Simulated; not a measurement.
# TcTe2 (1H sheet): how robust is the cRPA U?

What does U in TcTe2 (1H sheet) depend on besides the window?

Program: an electronic-structure code. Level of theory: constrained RPA on PBEsol, plane waves, PAW. Results are calculated unless marked as measured.

Report form: the programs' logs are mostly left out.

## (1) Set-up

The cell holds 3 atoms: 1 Tc and 2 Te. Its edges and angles: a = 3.617 Å, b = 3.617 Å, c = 31.232 Å, α = 90.0°, β = 90.0°, γ = 120.0°. Vacuum lies along c.

The structure was relaxed with PBEsol. The structure was generated from a model, not taken from a measurement. The runs that relaxed it are not among those shown. The program's search for lower electronic states was switched off, so nothing shows that the state found is the lowest. Spin-orbit coupling is left out unless a step names it. The default PAW set here is soft_2. Its files were made with PBE. The Coulomb interaction is cut off across the vacuum.

## (2) Base: Tc d + anion p, bands v8 to c3, 6×6×1 mesh, medium accuracy

Constrained RPA screens the interaction with every transition except those inside the target bands, which a later many-body model would treat itself.

input.yaml

```yaml
crystal:
  lattice:
    - [-3.13204895, 1.8082893, 0.0]
    - [0.0, -3.61657861, 0.0]
    - [0.0, 0.0, 31.23161672]
  atoms:
    - { symbol: Tc, position: [0.0, 0.0, 0.3096908754] }
    - { symbol: Te, position: [0.3333333333, 0.6666666667, 0.362565765] }
    - { symbol: Te, position: [0.3333333333, 0.6666666667, 0.2568159858] }
  periodic: [true, true, false]
kpoints:
  mp_grid: { grid: [6, 6, 1] }
hamiltonian:
  xc: pbesol
scf:
  occupations: { method: gaussian, width: 0.08 }
  n_extra_bands: 19
  max_iter: 150
  lower_state_search: "off"
output:
  crpa:
    kmesh: [6, 6, 1]
    target_bands: [v8, c3]
    projections: [{ species: Tc, l: d, shell: 4 }, { species: Te, l: p, shell: 5 }]
  local_orbitals:
    kmesh: [12, 12, 1]
    orbitals: [{ species: Tc, l: d, shell: 4 }, { species: Te, l: p, shell: 5 }]
    window: { bands: [v8, c3] }
    seedname: lo
```

Launch:

```bash
$ dft run input.yaml --threads 8 --pin off --max-ram 14745MiB --backend cpu --events-out ev --progress --plain --runs-dir out
```

The job ended after 8.9 min (8 threads of Arm Neoverse V2, shared host; peak memory 4.8 GiB; 68 min of CPU time).

Numbers from this step:

```yaml
u: 5.877 eV
u_prime_inter_orbital: 5.116 eV
j: 0.3888 eV
bare_v: 13.87 eV
bare_j: 0.5175 eV
stated_bound_on_u: 0.01664 eV
u_over_bare_v: 0.4237
electrons_in_the_window: 15.00
head_of_the_constrained_inverse_dielectric_matrix: 0.7888
least_eigenvalue_of_the_projection_s_overlap: 0.6789
target_functions: 11
bands_in_the_sums: 54
r_m_s_miss_of_the_model_bands: 0.001138 eV
width_of_the_target_bands: 9.140 eV
weight_of_the_projected_orbitals_in_the_window: 0.9380
```

On the Tc d shell, screening brings the on-site interaction from 13.9 eV down to U = 5.88 eV.

## (3) Changed: 3×3×1 mesh

input.yaml, the sections that differ from step 2:

```yaml
output:
  crpa:
    kmesh: [3, 3, 1]
    target_bands: [v8, c3]
    projections: [{ species: Tc, l: d, shell: 4 }, { species: Te, l: p, shell: 5 }]
# crystal, kpoints, hamiltonian, scf: as in step 2
```

Wall time 94 s (8 threads); peak memory 3.9 GiB; 12 min of CPU time.

This step gave:

```yaml
u: 5.857 eV
u_prime_inter_orbital: 5.092 eV
j: 0.3884 eV
bare_v: 13.96 eV
bare_j: 0.5174 eV
stated_bound_on_u: 0.01921 eV
u_over_bare_v: 0.4196
electrons_in_the_window: 15.00
head_of_the_constrained_inverse_dielectric_matrix: 0.7488
least_eigenvalue_of_the_projection_s_overlap: 0.7058
target_functions: 11
bands_in_the_sums: 54
width_of_the_target_bands: 9.140 eV
weight_of_the_projected_orbitals_in_the_window: 0.9380
```

On the Tc d shell, screening brings the on-site interaction from 14.0 eV down to U = 5.86 eV.

## (4) Changed: accuracy low

Changes to input.yaml since step 3:

```diff
@@ -21,4 +21,5 @@
   crpa:
-    kmesh: [3, 3, 1]
+    kmesh: [6, 6, 1]
     target_bands: [v8, c3]
     projections: [{ species: Tc, l: d, shell: 4 }, { species: Te, l: p, shell: 5 }]
+    accuracy: low
```

Elapsed: 9.3 min, on 8 threads; peak memory 4.5 GiB; 72 min of CPU time.

Numbers from this step:

```
U                                                 : 5.878 eV
U prime (inter-orbital)                           : 5.119 eV
J                                                 : 0.3883 eV
bare V                                            : 13.87 eV
bare J                                            : 0.5175 eV
stated bound on U                                 : 0.1548 eV
U over bare V                                     : 0.4238
electrons in the window                           : 15.00
head of the constrained inverse dielectric matrix : 0.7888
least eigenvalue of the projection's overlap      : 0.6789
target functions                                  : 11
bands in the sums                                 : 54
width of the target bands                         : 9.140 eV
weight of the projected orbitals in the window    : 0.9380
```

On the Tc d shell, screening brings the on-site interaction from 13.9 eV down to U = 5.88 eV.

## (5) Changed: sums over states

Changes to input.yaml since step 4:

```diff
@@ -24,2 +24,4 @@
     projections: [{ species: Tc, l: d, shell: 4 }, { species: Te, l: p, shell: 5 }]
-    accuracy: low
+    accuracy: sum_over_states
+    n_empty_bands: 48
+    ecut_chi: 70
```

The job ended after 41 s (8 threads; peak memory 1.8 GiB).

This variant gives U = 6.15 eV against 5.88 eV. It is a finite sum over empty states with no bound on its error and stays out of the table below.

## (6) Changed: more bands than orbitals

Changes to input.yaml since step 5:

```diff
@@ -22,6 +22,3 @@
     kmesh: [6, 6, 1]
-    target_bands: [v8, c3]
+    target_bands: [v8, c4]
     projections: [{ species: Tc, l: d, shell: 4 }, { species: Te, l: p, shell: 5 }]
-    accuracy: sum_over_states
-    n_empty_bands: 48
-    ecut_chi: 70
```

Elapsed: 0.1 s, on 8 threads; peak memory 0.079 GiB.

The input was rejected at the start.

The program's message: “Error: invalid value for `output.crpa.projections`: 11 orbital(s) selected but the target window spans 12 band(s); name one orbital per band of it”

The fault put into this input: more bands than orbitals.

## (7) Changed: r2SCAN

This step: constrained RPA on r2SCAN, plane waves, PAW.

Changes to input.yaml since step 6:

```diff
@@ -13,3 +13,3 @@
 hamiltonian:
-  xc: pbesol
+  xc: r2scan
 scf:
@@ -22,3 +22,3 @@
     kmesh: [6, 6, 1]
-    target_bands: [v8, c4]
+    target_bands: [v8, c3]
     projections: [{ species: Tc, l: d, shell: 4 }, { species: Te, l: p, shell: 5 }]
```

Elapsed: 11 min, on 8 threads; peak memory 5.3 GiB.

Numbers from this step:

- U: 6.187 eV
- U prime (inter-orbital): 5.408 eV
- J: 0.3972 eV
- bare V: 14.00 eV
- bare J: 0.5227 eV
- stated bound on U: 0.01784 eV
- U over bare V: 0.4419
- electrons in the window: 15.00
- head of the constrained inverse dielectric matrix: 0.8028
- least eigenvalue of the projection's overlap: 0.6872
- target functions: 11
- bands in the sums: 54
- width of the target bands: 9.627 eV
- weight of the projected orbitals in the window: 0.9398

On the Tc d shell, screening brings the on-site interaction from 14.0 eV down to U = 6.19 eV.

## (8) Side by side

Times are wall times on 8 threads of Arm Neoverse V2, shared host, good to a factor of about two.

```csv
run,bare V (eV),U (eV),J (eV),bound on U (eV),width (eV),time
target window,13.87,5.877,0.389,0.0166,9.14,8.9 min
3×3×1 mesh,13.96,5.857,0.388,0.0192,9.14,94 s
accuracy low,13.87,5.878,0.388,0.1548,9.14,9.3 min
r2SCAN,14.00,6.187,0.397,0.0178,9.63,11 min
```

## (9) Outcome

```
target window : U 5.88 eV, J 0.39 eV
3×3×1 mesh    : U 5.86 eV, J 0.39 eV
accuracy low  : U 5.88 eV, J 0.39 eV
r2SCAN        : U 6.19 eV, J 0.40 eV
```

**Reading.** 3×3×1 mesh moves U by −0.02 eV (within the solver's bounds, for the mean over orbitals) at 0.18 times the time. Accuracy low moves U by +0.002 eV (within the solver's bounds, for the mean over orbitals). r2SCAN moves U by +0.31 eV. The printed bound covers the solver alone, not the mesh, and no denser mesh than the base was run. The parent state is non-magnetic and the interaction static (zero frequency); U depends on the window and the orbitals, so it belongs to this model alone. A window that holds the anion p bands defines a model with explicit ligands; its U belongs to that model and is not the U of DFT+U.

[Paths, hosts, dates, memory and timing lines, banners, echoed tables and standing remarks are left out of the program output.]

[Logs are printed without paths, hosts, clocks, repeated set-up lines and the standing remarks that a program may print on its own settings, such as how far it seeks lower states.]

[Runs of the session that timed out or met a known fault of the program may be left out.]

[Hosts, paths, dates, database ids (printed as entryN), source tags and the programs' standing remarks are cut or masked in the printed files.]
